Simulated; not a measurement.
# The gap of C3N4 (graphitic carbon nitride, triazine, flat): a ladder of methods and an error budget, part 2 of 2

The study climbs from cheap functionals to G0W0 on C3N4 (graphitic carbon nitride, triazine, flat) and then asks what each convergence step is worth.

Density functionals, hybrids, G0W0, plane waves, PAW. Known limits of the many-body steps: not at the basis limit; coarse mesh for a sheet.

So far. Step 9 (G0W0, 3×3×1 mesh, 546 empty bands, screening to 65 eV …): Against the run with 3×3×1 mesh, 254 empty bands, screening to 39 eV, PAW set soft_1 files, the gap moves by −0.18 eV.

In doubt: masses and optical values from hybrid runs of this build are listed as unsure (step 11), which bears on the screening that GW takes from such a start.

### 10. G0W0, 3×3×1 mesh, 1004 empty bands, screening to 97.5 eV, PAW set soft_1 files

The input, input.yaml:

```yaml
crystal:
  lattice:
    - [4.7816677628, 0.0, 0.0]
    - [-2.3908338814, 4.141045755, 0.0]
    - [0.0, 0.0, 23.2]
  atoms:
    - { symbol: C, position: [0.1865246384, 0.8432623192, 0.5] }
    - { symbol: C, position: [0.6567376808, 0.3134753616, 0.5] }
    - { symbol: C, position: [0.6567376808, 0.8432623192, 0.5] }
    - { symbol: "N", position: [0.3368037031, 0.1631962969, 0.5] }
    - { symbol: "N", position: [0.3368037031, 0.6736074062, 0.5] }
    - { symbol: "N", position: [0.8263925938, 0.1631962969, 0.5] }
    - { symbol: "N", position: [0.8333333333, 0.6666666667, 0.5] }
  periodic: [true, true, false]
kpoints:
  mp_grid: { grid: [3, 3, 1] }
hamiltonian:
  xc: pbe
  pseudopotentials: { kind: paw, paw: { folder: soft_1 } }
scf:
  occupations: { method: fixed }
gw:
  n_empty_bands: 1004
  ecut_chi: 97.5
  qp_bands: [v2, c2]
  qp_kpoints: band_edges
  screening: { model: contour_deformation }
```

Launch:

```console
dft run input.yaml --threads 4 --pin off --max-ram 17510MiB --backend cpu --events-out ev --progress --plain --runs-dir out
```

Wall time 6.2 min (4 threads of Arm Neoverse V1, shared host); peak memory 11 GiB; 23 min of CPU time.

This step gave:

```yaml
bands_summed: 1020
plane_waves_in_the_screening_matrix: 985
q_points_in_the_mesh: 9
g0w0_gap_on_the_mesh: 4.178 eV
k_of_the_valence_top: 0, 0, 0
k_of_the_conduction_bottom: 0, 0, 0
starting_gap_on_the_mesh: 1.638 eV
z_at_the_valence_top: 0.7514
z_at_the_conduction_bottom: 0.7745
least_direct_g0w0_gap_on_the_computed_points: 4.178 eV
```

Against the run with 3×3×1 mesh, 546 empty bands, screening to 65 eV, PAW set soft_1 files, the gap moves by −0.03 eV.

Limits: finite bands, cutoff and mesh; coarse mesh for a sheet. v1 is the top filled band, c1 the lowest empty one. Levels before and after the correction, in eV, zero at the valence-band top of each column:

|  | conduction bottom | valence top |
| --- | --- | --- |
| Kohn-Sham | 1.64 | 0.00 |
| G0W0 | 4.18 | 0.00 |

|  | level | occupation | energy (eV) |
| --- | --- | --- | --- |
| Kohn-Sham | Γ v2-v1 | 2 | 0.000 |
| Kohn-Sham | Γ c1-c2 | 0 | 1.638 |
| G0W0 | Γ v2-v1 | 2 | 0.000 |
| G0W0 | Γ c1-c2 | 0 | 4.178 |

The parts of the quasiparticle energy at the two band edges (eV; QP = start + Σx + Σc − Vxc):

| run | edge | start | Σx | Σc | Vxc | Z | QP |
| --- | --- | --- | --- | --- | --- | --- | --- |
| 105 bands | valence top | -4.52 | -24.34 | 3.79 | -19.49 | 0.78 | -5.58 |
| 105 bands | conduction bottom | -2.88 | -10.39 | -2.65 | -15.33 | 0.80 | -0.58 |
| 270 bands | valence top | -4.52 | -24.34 | 4.13 | -19.49 | 0.76 | -5.24 |
| 270 bands | conduction bottom | -2.88 | -10.39 | -2.92 | -15.33 | 0.79 | -0.85 |
| 562 bands | valence top | -4.52 | -24.34 | 4.04 | -19.49 | 0.76 | -5.32 |
| 562 bands | conduction bottom | -2.88 | -10.39 | -3.18 | -15.33 | 0.78 | -1.11 |
| 1020 bands | valence top | -4.52 | -24.34 | 3.81 | -19.49 | 0.75 | -5.55 |
| 1020 bands | conduction bottom | -2.88 | -10.39 | -3.44 | -15.33 | 0.77 | -1.38 |

### 11. G0W0@HSE06, 3×3×1 mesh, 254 empty bands, screening to 39 eV, PAW set soft_1 files

One-shot GW remembers its start. Another functional's orbitals and levels show by how much. Bands and cutoff differ from the step before, so it is read against an earlier run that matches them.

This step: G0W0 on HSE06, plane waves, PAW; PAW set soft_1.

Edit input.yaml of step 10 so:

```diff
@@ -17,3 +17,3 @@
 hamiltonian:
-  xc: pbe
+  xc: hse06
   pseudopotentials: { kind: paw, paw: { folder: soft_1 } }
@@ -22,4 +22,4 @@
 gw:
-  n_empty_bands: 1004
-  ecut_chi: 97.5
+  n_empty_bands: 254
+  ecut_chi: 39.0
   qp_bands: [v2, c2]
```

The job ended after 2.6 min (4 threads; peak memory 2.2 GiB).

Numbers from this step:

| Property | Result |
| --- | --- |
| bands summed | 270 |
| plane waves in the screening matrix | 269 |
| G0W0 gap on the mesh | 5.247 eV |
| k of the valence top | 0, 0, 0 |
| k of the conduction bottom | 0, 0, 0 |
| starting gap on the mesh | 3.239 eV |
| least direct G0W0 gap on the computed points | 5.247 eV |

Against the run with 3×3×1 mesh, 254 empty bands, screening to 39 eV, PAW set soft_1 files on PBE, the gap moves by +0.86 eV, while the start moved by +1.60 eV.

### 12. G0W0@PBE, 6×6×1 mesh, 254 empty bands, screening to 39 eV, PAW set soft_1 files

A second mesh at equal bands and cutoff isolates the sampling error.

This step: G0W0 on PBE, plane waves, PAW; PAW set soft_1.

Edit input.yaml of step 11 so:

```diff
@@ -15,5 +15,5 @@
 kpoints:
-  mp_grid: { grid: [3, 3, 1] }
+  mp_grid: { grid: [6, 6, 1] }
 hamiltonian:
-  xc: hse06
+  xc: pbe
   pseudopotentials: { kind: paw, paw: { folder: soft_1 } }
```

Elapsed: 1.8 min, on 4 threads; peak memory 2.7 GiB.

This step gave:

| Item | Value |
| --- | --- |
| bands summed | 270 |
| plane waves in the screening matrix | 269 |
| G0W0 gap on the mesh | 4.385 eV |
| k of the valence top | 0, 0, 0 |
| k of the conduction bottom | 0, 0, 0 |
| starting gap on the mesh | 1.639 eV |
| least direct G0W0 gap on the computed points | 4.385 eV |

Against the run with 3×3×1 mesh, 254 empty bands, screening to 39 eV, PAW set soft_1 files, the gap moves by +0.001 eV.

### 13. The ladder

Times are wall times on 4 threads of Arm Neoverse V1, shared host. The host was busy with other work, so they are no guide to cost. G0W0 rows are gaps on the mesh, lowered by the amount that the mesh misses the start's edges, a rough step that assumes the same correction there.

| level | gap (eV) | least direct gap (eV) | time |
| --- | --- | --- | --- |
| PBE | 1.64 | 1.64 | 6 s |
| r2SCAN | 2.05 | 2.05 | 9.1 s |
| HSE06 | 3.24 | 3.24 | 42 s |
| PBE0 | 4.01 | 4.01 | 39 s |
| G0W0@PBE (89 empty bands) | 4.99 | - | 8.6 s |
| G0W0@PBE (254 empty bands) | 4.38 | - | 31 s |
| G0W0@PBE (546 empty bands) | 4.21 | - | 1.8 min |
| G0W0@PBE (1004 empty bands) | 4.18 | - | 6.2 min |
| G0W0@HSE06 (254 empty bands) | 5.25 | - | 2.6 min |
| G0W0@PBE (254 empty bands, 6×6×1) | 4.38 | - | 1.8 min |

### 14. Adding up the best estimate

| term | eV | running total (eV) |
| --- | --- | --- |
| G0W0 on the mesh, top rung | 4.178 | 4.178 |
| to the limit, by a line in one over the bands through the two top rungs | −0.037 | 4.141 |
| shift on 6×6×1 less that on 3×3×1 | +0.001 | 4.142 |

Changes that are not added in, each against a run with equal bands and cutoff:

| change | eV |
| --- | --- |
| start HSE06 | +0.86 |

### 15. Outcome

| Item | Value |
| --- | --- |
| PBE gap | 1.64 eV, direct |
| HSE06 | 3.24 eV |
| PBE0 | 4.01 eV |
| G0W0, top rung on the mesh | 4.18 eV |
| best estimate, G0W0@PBE | 4.14 eV |
| GW settings of the top rung | 3×3×1 mesh, 1004 empty bands, screening to 97.5 eV, PAW set soft_1 files |
| known limits | one-shot GW, static lattice; coarse mesh for a sheet |

The best estimate for G0W0@PBE is 4.14 eV, direct on the mesh, against 1.64 eV at the start. The pair of rungs below gives a limit −0.10 eV away. Of the changes left open the largest, +0.86 eV, comes from starting at HSE06. Among the functionals PBE0 comes nearest: −0.13 eV from the estimate. All runs took 15 min, 88 % of it in G0W0. The mesh in the plane is coarse for a sheet; gap and any exciton binding can still move on denser ones.

[Paths, hosts, dates, memory and timing lines, banners, echoed tables and standing remarks are left out of the program output.]

[Logs are printed without paths, hosts, clocks, repeated set-up lines and the standing remarks that a program may print on its own settings, such as how far it seeks lower states.]

[Runs of the session that timed out or met a known fault of the program may be left out.]

[Cells called generated may have been cut or substituted from an entry of the Crystallography Open Database or the Materials Project.]

[Hosts, paths, dates, database ids (printed as entryN), source tags and the programs' standing remarks are cut or masked in the printed files.]
